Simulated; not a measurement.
# Calculated records

MgI2 (model cell, started as fluorite): the cell at rest. Symmetry: Fm-3m, No. 225, cubic system. Conventional cell: a = 7.415 Å, b = 7.415 Å, c = 7.415 Å, α = 90.00°, β = 90.00°, γ = 90.00°. Nearest to Mg lie 8 I at 3.21 Å. I has 4 Mg at 3.21 Å nearest. Farther neighbours and most contacts between anions are not listed. The calculation used DFT PBEsol, scalar-relativistic, plane waves, PAW, with cutoff 420 eV, 12×12×12 k-mesh, fixed occupations in one of its runs. The space group after relaxation (within 0.01 Å) is Fm-3m and the lattice constant a is 7.415 Å. The lattice constant b is 7.415 Å and the lattice constant c is 7.415 Å. The volume per atom is 34.0 Å³. The gap on the k-mesh is 0.640 eV. It took 5 runs, 12 s in all on 4 threads of Intel Xeon Platinum 8488C (Sapphire Rapids), shared host (the runs of this entry). The forces vanish by symmetry and the pressure is 0.001 GPa, within the tolerances set. The cell now holds 33.97 Å³/atom. The relaxation keeps the symmetry of its start, so it says nothing on stability against lower symmetry. The structure was built from a prototype and need not be the compound's stable phase. Spin-orbit coupling is left out, which can matter for the heavy elements here. The starting cell was built on a prototype and not taken from a measurement, so the phase need not exist.

[Hosts, paths, dates, database ids (printed as entryN), source tags and the programs' standing remarks are cut or masked in the printed files.]
